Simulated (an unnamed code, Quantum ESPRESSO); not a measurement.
# STM maps of black phosphorene, 1 layer, part 2 of 2

Wanted: constant-height and constant-current maps of black phosphorene, 1 layer.

Quantum ESPRESSO 7.5; plane-wave DFT, LDA, GBRV ultrasoft pseudopotentials; geometry and cross-check by the unnamed code with PAW datasets.

So far. Step 2 (Geometry from the unnamed code): The relaxation lowers the energy by 25 meV an atom. Step 4 (Potential by pp.x): The vacuum is flat to 0.1 meV/Å, so its level is well defined. Inside the slab the curve depends on the local part of the pseudopotentials; only the vacuum level has a meaning of its own.

**10. Cross-check with the unnamed code**

As a check, the same structure is run in the unnamed code.

Level of this step: plane-wave DFT, PBE, unnamed-code PAW (unnamed code).

File input.yaml:

```yaml
crystal:
  lattice:
    - [4.62, 0.0, 0.0]
    - [0.0, 3.3, 0.0]
    - [0.0, 0.0, 18.24]
  atoms:
    - { symbol: P, position: [0.0886551166, 0.0, 0.4422064348] }
    - { symbol: P, position: [0.4111579364, 0.5, 0.4422113048] }
    - { symbol: P, position: [0.9113448834, 0.0, 0.5577935652] }
    - { symbol: P, position: [0.5888420636, 0.5, 0.5577886952] }
kpoints:
  mp_grid: { grid: [14, 20, 1] }
hamiltonian:
  xc: pbe
scf:
  occupations: { method: fermi_dirac, width: 0.05 }
  convergence: { dr2_threshold: 1.0e-08 }
output:
  band_densities:
    - { e_range: [-1.0, 0.0] }
    - { e_range: [0.0, 1.0] }
    - { e_range: [-0.3, 0.0] }
    - { e_range: [0.0, 2.2] }
  write_potential: true
  write_density: true
  volumetric_format: npy
```

The run is started by

```bash
> dft run input.yaml --threads 2 --pin off --max-ram 4096MiB --backend cpu --events-out ev --progress --plain --runs-dir out
```

Wall time 11 s (2 threads of Intel Xeon 6975P-C (Granite Rapids), shared host); peak memory 0.72 GiB; 21 s of CPU time.

Numbers from this step:

| Item | Value |
| --- | --- |
| free energy | -3022.6567 eV |
| Fermi energy | -1.264 eV |
| gap by band count | 0.8877 eV |
| corrugation, -1 to 0 eV, current set at 3.5 Å | 1.505 Å |
| decay constant κ of the states from -1 to 0 eV (the density falls as exp(−2κz)) | 1.427 Å⁻¹ |
| apparent barrier height (κ/0.512)², -1 to 0 eV | 7.755 eV |
| corrugation, 0 to 1 eV, current set at 2.5 Å | 0.6351 Å |
| corrugation, 0 to 1 eV, current set at 3.5 Å | 0.3430 Å |
| decay constant κ of the states from 0 to 1 eV (the density falls as exp(−2κz)) | 1.015 Å⁻¹ |
| apparent barrier height (κ/0.512)², 0 to 1 eV | 3.926 eV |
| corrugation, 0 to 2.2 eV, current set at 2.5 Å | 0.6408 Å |
| corrugation, 0 to 2.2 eV, current set at 3.5 Å | 0.3196 Å |
| decay constant κ of the states from 0 to 2.2 eV (the density falls as exp(−2κz)) | 0.9828 Å⁻¹ |
| apparent barrier height (κ/0.512)², 0 to 2.2 eV | 3.680 eV |

Tip height over the top atom over a1 and a2. Window -1 to 0 eV about the Fermi level; constant current, set by the mean density at 3.5 Å.

Ten even steps from '0' (2.21 Å) to '9' (3.71 Å):
```
99988765301456788888888899999999
99988764202467788888888899999999
99988764203567788888888889999999
99987754213567888899988889999999
99887653124677889999998889999999
98887653135678889999999988999999
98877642135678899999999988899999
88876531245778999999999988889998
88776520246788999999999988888888
88776420256788999999999998888888
88765410356788999999999998888888
87765400356788999999999998888888
88765410356788999999999998888888
88776420256788999999999998888888
88776520246788999999999988888888
88876531245778999999999988889998
98877642135678899999999988899999
98887653135678889999999988999999
99887653124677889999998889999999
99987754213567888899988889999999
99988764203567788888888889999999
99988764202467788888888899999999
99988765301456788888888899999999
99988765300456788888888899999999
```
Columns: a1 from 0 to 0.969; rows upwards: a2 from 0 to 0.958.

Tip height over the top atom over a1 and a2. Window 0 to 1 eV about the Fermi level; constant current, set by the mean density at 2.5 Å.

Values in Å, 12 rows by 16 columns, each cell a mean:
```
2.42 2.28 2.15 2.09 2.11 2.17 2.27 2.39 2.50 2.59 2.67 2.71 2.72 2.70 2.64 2.55
2.43 2.29 2.17 2.11 2.11 2.17 2.27 2.39 2.50 2.60 2.67 2.71 2.72 2.70 2.64 2.55
2.44 2.31 2.19 2.12 2.11 2.16 2.26 2.38 2.50 2.60 2.67 2.71 2.72 2.70 2.64 2.55
2.44 2.32 2.21 2.13 2.10 2.14 2.24 2.37 2.50 2.60 2.67 2.71 2.72 2.69 2.64 2.55
2.45 2.33 2.22 2.13 2.10 2.12 2.21 2.35 2.49 2.60 2.67 2.71 2.72 2.69 2.63 2.55
2.45 2.33 2.22 2.13 2.09 2.11 2.20 2.35 2.49 2.60 2.68 2.71 2.72 2.69 2.63 2.55
2.45 2.33 2.22 2.13 2.09 2.11 2.21 2.35 2.49 2.60 2.68 2.71 2.72 2.69 2.63 2.55
2.45 2.33 2.22 2.13 2.10 2.13 2.23 2.36 2.50 2.60 2.67 2.71 2.72 2.69 2.64 2.55
2.44 2.32 2.20 2.13 2.11 2.15 2.25 2.38 2.50 2.60 2.67 2.71 2.72 2.69 2.64 2.55
2.44 2.30 2.18 2.11 2.11 2.16 2.26 2.38 2.50 2.60 2.67 2.71 2.72 2.70 2.64 2.55
2.43 2.28 2.16 2.10 2.11 2.17 2.27 2.39 2.50 2.60 2.67 2.71 2.72 2.70 2.64 2.55
2.42 2.27 2.14 2.09 2.11 2.17 2.27 2.39 2.50 2.59 2.66 2.71 2.72 2.70 2.64 2.55
```
Columns: a1 from 0 to 0.969; rows upwards: a2 from 0 to 0.958.

**11. Ground state, with ecutwfc = 32, ecutrho = 256 and K_POINTS = [4, 4, 1]**

How much does a setting matter? One run is repeated with a change.

Level of this step: plane-wave DFT, LDA, GBRV ultrasoft pseudopotentials (Quantum ESPRESSO 7.5).

File scf.w0.in:

```
&control
  prefix = 'scf.w0'
  outdir = './out'
  pseudo_dir = './pseudo'
  calculation = 'scf'
  tprnfor = .true.
/
&system
  ibrav = 0
  nat = 4
  ntyp = 1
  ecutwfc = 32
  ecutrho = 256
  occupations = 'smearing'
  smearing = 'gaussian'
  degauss = 0.01
/
&electrons
  conv_thr = 1e-07
  mixing_beta = 0.4
  electron_maxstep = 120
  mixing_mode = 'local-TF'
/
ATOMIC_SPECIES
  P   30.9738  p_lda_v1.5.uspp.F.UPF
CELL_PARAMETERS angstrom
  4.62000000000000 0.00000000000000 0.00000000000000
  0.00000000000000 3.30000000000000 0.00000000000000
  0.00000000000000 0.00000000000000 18.24000000000000
ATOMIC_POSITIONS crystal
  P   0.088655116625 0.000000000000 0.442206434762
  P   0.411157936448 0.500000000000 0.442211304840
  P   0.911344883375 0.000000000000 0.557793565238
  P   0.588842063552 0.500000000000 0.557788695160
K_POINTS automatic
  4 4 1 0 0 0
```

The run is started by

```bash
> OMP_NUM_THREADS=1 mpirun -n 2 pw.x -nk 1 -in scf.w0.in > scf.w0.out
```

The changed values were drawn from a wide range, not chosen for quality; the comparison shows what they did here together.

Beside the run it was changed from:

```tsv
quantity	this run	unchanged run	difference
free energy (eV)	-846.3322	-846.4421	0.11
SCF iterations	11	11
```

The free energy moves by +27 meV an atom.

**12. Results**

```json
{
  "corrugation, -1 to 0 eV, current set at 3.5 Å": "1.46 Å",
  "corrugation, 0 to 1 eV, current set at 2.5 Å": "0.56 Å",
  "corrugation, 0 to 1 eV, current set at 3.5 Å": "0.33 Å",
  "corrugation, 0 to 2.2 eV, current set at 2.5 Å": "0.59 Å",
  "corrugation, 0 to 2.2 eV, current set at 3.5 Å": "0.32 Å"
}
```

**Reading.** The largest range of heights, 1.46 Å, belongs to the window -1 to 0 eV. For filled states (-1 to 0 eV) the brightest point lies 0.2 Å, in the plane, from a top P atom, and the map's contrast (largest over least) is 79. For empty states (0 to 1 eV) the brightest point lies 0.7 Å, in the plane, from a top P atom, and the map's contrast (largest over least) is 2.9. A free electron at the Fermi level would decay with κ = 0.512 √4.82 = 1.12 1/Å; the first window decays with 1.48 1/Å, as deeper states and momentum along the surface both add to κ. Corrugations from the two codes differ by at most 0.08 Å. The unnamed code ran under PBE. The images are Tersoff-Hamann maps for an s-wave tip at heights below those of a real microscope, with no tip-induced band bending. The Fermi level lies inside the gap, where the smearing puts it; windows count from there.

[Logs are printed without paths, hosts, clocks, repeated set-up lines and the standing remarks that a program may print on its own settings, such as how far it seeks lower states.]

[Hosts, paths, dates, database ids (printed as entryN), source tags and the programs' standing remarks are cut or masked in the printed files.]

[Maps of the electrostatic potential energy from the unnamed code leave out the sawtooth potential of an applied field or a dipole correction, so their vacuum need not be flat; planar profiles and work functions include it.]
